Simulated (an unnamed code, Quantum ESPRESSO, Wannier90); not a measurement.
# Ballistic channels from Wannier functions: zigzag Ru chain, bond 2.25 Å, width 1.6 Å, part 3 of 5

Wanted: localised orbitals and the quantum conductance of this wire: zigzag Ru chain, bond 2.25 Å, width 1.6 Å.

Quantum ESPRESSO 7.5 and Wannier90 3.1.0; plane-wave DFT, PBE, GBRV ultrasoft pseudopotentials; cross-check by the unnamed code with PAW datasets.

So far. Step 2 (Self-consistent run): The run needed 12 iterations to bring the estimated error under 1e-07 Ry; the largest force on any atom, held or free, is 0.90 eV/Å.

## Step 6: Localisation, bands and conductance

Level of this step: maximally localised Wannier functions and ballistic conductance; plane-wave DFT, PBE, GBRV ultrasoft pseudopotentials (Wannier90).

After disentangling and localising, transport_mode = bulk builds principal layers from hoppings within dist_cutoff and counts open channels.

Contents of wan.win:

```
num_wann = 18
num_bands = 40
num_iter = 200
num_print_cycles = 20
conv_tol = 1e-8
conv_window = 5
guiding_centres = true
dis_num_iter = 1500
dis_conv_tol = 1e-8
dis_win_min = -11.6796
dis_win_max = 8.3204
dis_froz_max = 0.8204
search_shells = 120
fermi_energy = -0.6796

transport = true
transport_mode = bulk
one_dim_axis = z
dist_cutoff = 18.88
dist_cutoff_mode = one_dim
tran_win_min = -4.0
tran_win_max = 2.0
tran_energy_step = 0.02

bands_plot = true
bands_num_points = 96
begin kpoint_path
G 0.0 0.0 0.0 Z 0.0 0.0 0.5
end kpoint_path

begin projections
Ru:s;p;d
end projections

begin unit_cell_cart
ang
  9.0000000000 0.0000000000 0.0000000000
  0.0000000000 8.0000000000 0.0000000000
  0.0000000000 0.0000000000 3.1638584039
end unit_cell_cart

begin atoms_frac
  Ru -0.0888888889 0.0000000000 0.0000000000
  Ru 0.0888888889 0.0000000000 0.5000000000
end atoms_frac

mp_grid = 1 1 12
begin kpoints
  0.0 0.0 0.0000000000
  0.0 0.0 0.0833333333
  0.0 0.0 0.1666666667
  0.0 0.0 0.2500000000
  0.0 0.0 0.3333333333
  0.0 0.0 0.4166666667
  0.0 0.0 0.5000000000
  0.0 0.0 0.5833333333
  0.0 0.0 0.6666666667
  0.0 0.0 0.7500000000
  0.0 0.0 0.8333333333
  0.0 0.0 0.9166666667
end kpoints
```

Started as:

```bash
OMP_NUM_THREADS=1 wannier90.x wan > wan.run.log
```

The log of the run:

```text
[banner, memory and clock lines left out]
+---------------------------------------------------+
             |                                                   |
             |                   WANNIER90                       |
             |                                                   |
             +---------------------------------------------------+
             |                                                   |
             |        Welcome to the Maximally-Localized         |
             |        Generalized Wannier Functions code         |
             |                             |
             |                                                   |
             |                                                   |
             |  Wannier90 Developer Group:                       |
             |    Giovanni Pizzi    (EPFL)                       |
             |    Valerio Vitale    (Cambridge)                  |
             |    David Vanderbilt  (Rutgers University)         |
             |    Nicola Marzari    (EPFL)                       |
             |    Ivo Souza         (Universidad del Pais Vasco) |
             |    Arash A. Mostofi  (Imperial College London)    |
             |    Jonathan R. Yates (University of Oxford)       |
             |                                                   |
             |  For the full list of Wannier90 3.x authors,      |
             |  please check the code documentation and the      |
             |  README on the GitHub page of the code            |
             |                                                   |
             |                                                   |
             |                                                   |
             |  [ref] "Wannier90 as a community code:            |
             |        new features and applications",            |
             |        165902 (2020).                             |
             |            |
             |                                                   |
             |  in any publications arising from the use of      |
             |                                                   |
             |  [ref] "Maximally Localized Generalised Wannier   |
             |         Functions for Composite Energy Bands"     |
             |         N. Marzari and D. Vanderbilt              |
             |         Phys. Rev. B 56 12847 (1997)              |
             |                                                   |
             |  [ref] "Maximally Localized Wannier Functions     |
             |         for Entangled Energy Bands"               |
             |         I. Souza, N. Marzari and D. Vanderbilt    |
             |         Phys. Rev. B 65 035109 (2001)             |
             |                                                   |
             |                                                   |
             | Copyright (c) 1996-2020                           |
             |        The Wannier90 Developer Group and          |
             |        individual contributors                    |
             |                                                   |
             |      Release: 3.1.0        5th March    2020      |
             |                                                   |
             | This program is free software; you can            |
             | redistribute it and/or modify it under the terms  |
             | of the GNU General Public License as published by |
             | the Free Software Foundation; either version 2 of |
             | the License, or (at your option) any later version|
             |                                                   |
             | This program is distributed in the hope that it   |
             | will be useful, but WITHOUT ANY WARRANTY; without |
             | even the implied warranty of MERCHANTABILITY or   |
             | FITNESS FOR A PARTICULAR PURPOSE. See the GNU     |
             | General Public License for more details.          |
             |                                                   |
             | You should have received a copy of the GNU General|
             | Public License along with this program; if not,   |
             | write to the Free Software Foundation, Inc.,      |
             | 675 Mass Ave, Cambridge, MA 02139, USA.           |
             |                                                   |
             +---------------------------------------------------+
[date or host left out]
             +---------------------------------------------------+

 ******************************************************************************
 * -> Using CODATA 2006 constant values                                       *
 *    (                      *
 * -> Using Bohr value from CODATA                                            *
 ******************************************************************************

 Running in serial (with parallel executable)

                                    ------
                                    SYSTEM
                                    ------

                              Lattice Vectors (Ang)
                    a_1     9.000000   0.000000   0.000000
                    a_2     0.000000   8.000000   0.000000
                    a_3     0.000000   0.000000   3.163858

                   Unit Cell Volume:     227.79781  (Ang^3)

                        Reciprocal-Space Vectors (Ang^-1)
                    b_1     0.698132   0.000000   0.000000
                    b_2     0.000000   0.785398   0.000000
                    b_3     0.000000   0.000000   1.985925

 *----------------------------------------------------------------------------*
 |   Site       Fractional Coordinate          Cartesian Coordinate (Ang)     |
 +----------------------------------------------------------------------------+
 | Ru   1  -0.08889   0.00000   0.00000   |   -0.80000   0.00000   0.00000    |
 | Ru   2   0.08889   0.00000   0.50000   |    0.80000   0.00000   1.58193    |
 *----------------------------------------------------------------------------*
                                ------------
                                K-POINT GRID
                                ------------

             Grid size =  1 x  1 x 12      Total points =   12

 *---------------------------------- MAIN ------------------------------------*
 |  Number of Wannier Functions               :                18             |
 |  Number of Objective Wannier Functions     :                18             |
 |  Number of input Bloch states              :                40             |
[...]
Cycle:     60
[...]
Sum of centres and spreads ( -4.224358, -2.123843, 20.540553 )    45.04856828

     60    -0.825E-02     1.6053463119       45.0485683225       3.14  <-- CONV
        O_D=      0.1419159 O_OD=     13.1857786 O_TOT=     45.0485683 <-- SPRD
 Delta: O_D=  0.1996466E-02 O_OD= -0.1024176E-01 O_TOT= -0.8245293E-02 <-- DLTA
 Cycle:     80
[...]
Sum of centres and spreads ( -4.160318, -1.898387, 20.543796 )    45.04884733

     80    -0.983E-01     1.7482389849       45.0488473670       3.23  <-- CONV
        O_D=      0.1647735 O_OD=     13.1632001 O_TOT=     45.0488474 <-- SPRD
 Delta: O_D= -0.6665202E-02 O_OD= -0.9165255E-01 O_TOT= -0.9831775E-01 <-- DLTA
 Cycle:    100
[...]
Sum of centres and spreads ( -3.854715, -2.174060, 20.548856 )    44.41573710

    100    -0.519E-02     2.1736316564       44.4157371406       3.32  <-- CONV
        O_D=      0.1845612 O_OD=     12.5103021 O_TOT=     44.4157371 <-- SPRD
 Delta: O_D=  0.1484779E-03 O_OD= -0.5337410E-02 O_TOT= -0.5188932E-02 <-- DLTA

 Writing checkpoint file wan.chk... done

 Cycle:    120
[...]
Sum of centres and spreads ( -3.731128, -2.178322, 20.550660 )    44.22608490

    120    -0.332E-02     1.4781086461       44.2260849368       3.42  <-- CONV
        O_D=      0.2048461 O_OD=     12.3003651 O_TOT=     44.2260849 <-- SPRD
 Delta: O_D= -0.2465532E-02 O_OD= -0.8551374E-03 O_TOT= -0.3320669E-02 <-- DLTA
 Cycle:    140
[...]
Sum of centres and spreads ( -3.694065, -2.163718, 20.551097 )    44.16314133

    140    -0.585E-03     1.0415874168       44.1631413683       3.51  <-- CONV
        O_D=      0.2042274 O_OD=     12.2380401 O_TOT=     44.1631414 <-- SPRD
 Delta: O_D= -0.2858159E-03 O_OD= -0.2996089E-03 O_TOT= -0.5854248E-03 <-- DLTA
 Cycle:    160
[...]
Sum of centres and spreads ( -3.685820, -2.158744, 20.551202 )    44.15038207

    160    -0.141E-03     0.6315640694       44.1503821078       3.60  <-- CONV
        O_D=      0.2049287 O_OD=     12.2245796 O_TOT=     44.1503821 <-- SPRD
 Delta: O_D=  0.1644519E-04 O_OD= -0.1574791E-03 O_TOT= -0.1410339E-03 <-- DLTA
 Cycle:    180
[...]
Sum of centres and spreads ( -3.676175, -2.151417, 20.551325 )    44.13650471

    180    -0.561E-03     1.2548274401       44.1365047478       3.68  <-- CONV
        O_D=      0.2068260 O_OD=     12.2088049 O_TOT=     44.1365047 <-- SPRD
 Delta: O_D= -0.1269397E-03 O_OD= -0.4336300E-03 O_TOT= -0.5605697E-03 <-- DLTA
 Cycle:    200
[...]
Sum of centres and spreads ( -3.670301, -2.154490, 20.551399 )    44.12727243

    200    -0.116E-03     0.6428360505       44.1272724726       3.75  <-- CONV
        O_D=      0.2073027 O_OD=     12.1990960 O_TOT=     44.1272725 <-- SPRD
 Delta: O_D=  0.5153290E-05 O_OD= -0.1206827E-03 O_TOT= -0.1155294E-03 <-- DLTA

 Writing checkpoint file wan.chk... done

 Final State
[...]
WF centre and spread   11  ( -4.325609, -1.519469,  4.285117 )     5.31526668
  WF centre and spread   12  (  2.058702, -0.014709,  1.593279 )     3.12099128
  WF centre and spread   13  (  1.316331,  0.751141,  1.580001 )     3.83366502
  WF centre and spread   14  (  0.771088, -0.002391,  1.577889 )     1.01772485
  WF centre and spread   15  (  0.826000, -0.001229,  1.582895 )     1.08256263
  WF centre and spread   16  (  0.807366, -0.003061,  1.581827 )     0.91005191
  WF centre and spread   17  (  0.804218, -0.023747,  1.581834 )     0.91023342
  WF centre and spread   18  (  0.779546,  0.002640,  1.581873 )     0.86922718
  Sum of centres and spreads ( -3.670301, -2.154490, 20.551399 )    44.12727243

         Spreads (Ang^2)       Omega I      =    31.720873811
        ================       Omega D      =     0.207302686
                               Omega OD     =    12.199095975
    Final Spread (Ang^2)       Omega Total  =    44.127272473

 Writing checkpoint file wan.chk... done

 *---------------------------------------------------------------------------*
 |                               PLOTTING                                    |
 *---------------------------------------------------------------------------*

 Translated centres
    translation centre in fractional coordinate:  0.000000  0.000000  0.250000
  WF centre     1  (  0.214891, -0.455860,  0.305406 )
  WF centre     2  ( -1.219797, -0.038542,  1.525147 )
  WF centre     3  ( -1.968647,  0.124539,  0.066561 )
  WF centre     4  ( -1.258658, -0.460473,  0.006381 )
  WF centre     5  ( -0.803609,  0.000430,  0.002329 )
  WF centre     6  ( -0.774649, -0.000412, -0.030850 )
  WF centre     7  ( -0.807213,  0.003103,  0.000013 )
  WF centre     8  ( -0.806860,  0.013699,  0.000838 )
  WF centre     9  ( -0.778417, -0.012352,  0.000098 )
  WF centre    10  (  1.495016, -0.517797,  0.146904 )
  WF centre    11  ( -4.325609, -1.519469,  1.121259 )
  WF centre    12  (  2.058702, -0.014709,  1.593279 )
  WF centre    13  (  1.316331,  0.751141,  1.580001 )
  WF centre    14  (  0.771088, -0.002391,  1.577889 )
  WF centre    15  (  0.826000, -0.001229,  1.582895 )
  WF centre    16  (  0.807366, -0.003061,  1.581827 )
  WF centre    17  (  0.804218, -0.023747,  1.581834 )
  WF centre    18  (  0.779546,  0.002640,  1.581873 )

 Calculating interpolated band-structure

 *---------------------------------------------------------------------------*
 |                              TRANSPORT                                    |
 *---------------------------------------------------------------------------*

 Calculation of Quantum Conductance and DoS: bulk mode

 Maximum imaginary part of the real-space Hamiltonian:     0.079387

     Maximum real part of the real-space Hamiltonian at each lattice point
            Lattice point R           Max |H_ij(R)|
                  -7                     0.000000
                  -6                     0.007437
                  -5                     0.020302
                  -4                     0.041205
                  -3                     0.096552
                  -2                     0.289645
                  -1                     1.478067
                   0                     5.058633
                   1                     1.478067
                   2                     0.289645
                   3                     0.096552
                   4                     0.041205
                   5                     0.020302
                   6                     0.007437
                   7                     0.000000

 Number of unit cells inside the principal layer:     6
 Number of Wannier Functions inside the principal layer:   108

 Calculating quantum conductance and density of states... done

 All done: wannier90 exiting
[key lines of the parts left out:]
|  Fermi energy (eV)                         :            -0.680             |
```

This step gave:

| Item | Value |
| --- | --- |
| lead channels at the Fermi level, one spin | 5.999 |
| total spread | 44.13 Å² |
| gauge-invariant spread | 31.72 Å² |
| largest misfit to plane-wave levels between mesh points, inside the frozen window | 0.008571 eV |

Per spin. Quantum conductance of the perfect wire, open channels against energy, zero at the Fermi level:

```
energy (eV)  quantum conductance of the perfect wire, open channels
    -4.0000                                                    3.00
    -3.7600                                                       3
    -3.5000                                                       3
    -3.2600                                                       5
    -3.0000                                                    5.00
    -2.7600                                                    3.00
    -2.5000                                                       2
    -2.2600                                                       2
    -2.0000                                                    2.00
    -1.7600                                                       2
    -1.5000                                                       2
    -1.2600                                                       2
    -1.0200                                                       2
    -0.7600                                                  3.2e-6
    -0.5000                                                    3.00
    -0.2600                                                       3
     0.0000                                                    6.00
     0.2400                                                    5.00
     0.5000                                                    3.00
     0.7400                                                       3
     1.0000                                                       3
     1.2400                                                       3
     1.5000                                                       3
     1.7400                                                       3
     2.0000                                                    3.00
```

Wannier functions:

```
no.    x (Å)      y (Å)     z (Å)  spread (Å²)
  1   0.2149    -0.4559    0.3054        5.023
  2    -1.22   -0.03854     1.525        4.002
  3   -1.969     0.1245   0.06656        3.761
  4   -1.259    -0.4605  0.006381        3.879
  5  -0.8036    4.30e-4  0.002329        1.021
  6  -0.7746   -4.12e-4  -0.03085        1.034
  7  -0.8072   0.003103   1.30e-5        0.905
  8  -0.8069     0.0137   8.38e-4       0.9204
  9  -0.7784   -0.01235   9.80e-5       0.8738
 10    1.495    -0.5178     3.311        5.647
 11   -4.326     -1.519     4.285        5.315
 12    2.059   -0.01471     1.593        3.121
 13    1.316     0.7511      1.58        3.834
 14   0.7711  -0.002391     1.578        1.018
 15    0.826  -0.001229     1.583        1.083
 16   0.8074  -0.003061     1.582       0.9101
 17   0.8042   -0.02375     1.582       0.9102
 18   0.7795    0.00264     1.582       0.8692
```

The electronic bands at the labelled points (eV, zero at the Fermi level; # counts the bands kept):

```
  point     #5     #6     #7     #8    #9   #10   #11   #12
      Γ  -1.98  -1.93  -0.67  -0.02  0.19  0.38  0.43  1.88
halfway  -2.89  -1.37  -0.09  -0.02  0.11  0.11  0.18  1.64
      Z  -1.69  -1.69  -0.45  -0.45  0.19  0.19  2.41  2.42
```

Bands and channels are those of the Wannier model: bands that were not projected, and all outside the frozen window, are missing or only approximate.

At least 1 of the functions sits far from every atom, off the bonds: the outer window has let in states of the vacuum, so the basis is not the atomic one that was projected.

## Step 7: Neighbour list from wannier90 -pp, with dis_froz_max − E_F = -2.0

A sensitivity test on the input.

wan_w.win is the input of step 6 with these lines changed:

```diff
@@ -11,3 +11,3 @@
 dis_win_max = 8.3204
-dis_froz_max = 0.8204
+dis_froz_max = -2.6796
 search_shells = 120
```

Started as:

```bash
OMP_NUM_THREADS=1 wannier90.x -pp wan_w > wan_w.pp.log
```

## Step 8: Overlaps and projections

The follow-up step for that run.

Contents of wan_w.p2w.in:

```
&inputpp
  prefix = 'nscf'
  outdir = './out'
  seedname = 'wan_w'
  write_mmn = .true.
  write_amn = .true.
  write_unk = .false.
/
```

Started as:

```bash
OMP_NUM_THREADS=1 mpirun -n 2 pw2wannier90.x -in wan_w.p2w.in > wan_w.p2w.out
```

(Continued in part 4 of 5.)

[Logs are printed without paths, hosts, clocks, repeated set-up lines and the standing remarks that a program may print on its own settings, such as how far it seeks lower states.]

[Hosts, paths, dates, database ids (printed as entryN), source tags and the programs' standing remarks are cut or masked in the printed files.]

[Maps of the electrostatic potential energy from the unnamed code leave out the sawtooth potential of an applied field or a dipole correction, so their vacuum need not be flat; planar profiles and work functions include it.]
